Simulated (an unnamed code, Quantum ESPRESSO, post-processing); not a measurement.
Records of electronic-structure calculations.

**In chain with one atom pushed 1.0 Å aside at constant bond length: ballistic transmission**

The cell holds 11 atoms: 11 In. Its edges and angles: a = 7.500 Å, b = 7.500 Å, c = 32.101 Å, α = 90.0°, β = 90.0°, γ = 90.0°. Regions: left lead, 5 atoms (5 In); channel, 1 atom (1 In); right lead, 5 atoms (5 In). Vacuum lies along a and b. The structure is stacked along c, and the current runs across the ab planes.

- method: plane-wave DFT, PBE, GBRV ultrasoft pseudopotentials (and 3 further levels or steps)
- program: Quantum ESPRESSO 7.5, the unnamed code and post-processing
- settings of one run: cutoff 34 Ry, smearing, Marzari-Vanderbilt smearing, smearing width 0.01 Ry, SCF threshold 1.00e-7 Ry, gbrv-pbe-1.5 potentials, 1×1×3 k-mesh, mpi ranks 4, pools 1, omp threads 1
- notes: The geometry is as built, not relaxed, and the leads are short.
- conductance from T at the Fermi level, a cell (G₀ = 2e²/h): 2.51 G₀
- lead channels per spin: 3.00
- the same conductance by the unnamed code: 2.48 G₀

The junction conducts 2.51 G₀ a cell at the Fermi level (PBE, GBRV ultrasoft). At the Fermi level the junction passes 84 % of what the leads offer.

Measured cost of this study's runs, whether or not they are used above (PBE, In, 11 atoms), on shared hosts:

| program | run | k-mesh | cutoff | hardware | wall time |
| --- | --- | --- | --- | --- | --- |
| unnamed code | SCF and transmission | 1×1×4 | 420 eV | 4 threads of Arm Neoverse V2 | 50 s |

Each time is that of one step. Some steps read the files of earlier runs, which need not all be listed here.

[Hosts, paths, dates, database ids (printed as entryN), source tags and the programs' standing remarks are cut or masked in the printed files.]

[Maps of the electrostatic potential energy from the unnamed code leave out the sawtooth potential of an applied field or a dipole correction, so their vacuum need not be flat; planar profiles and work functions include it.]
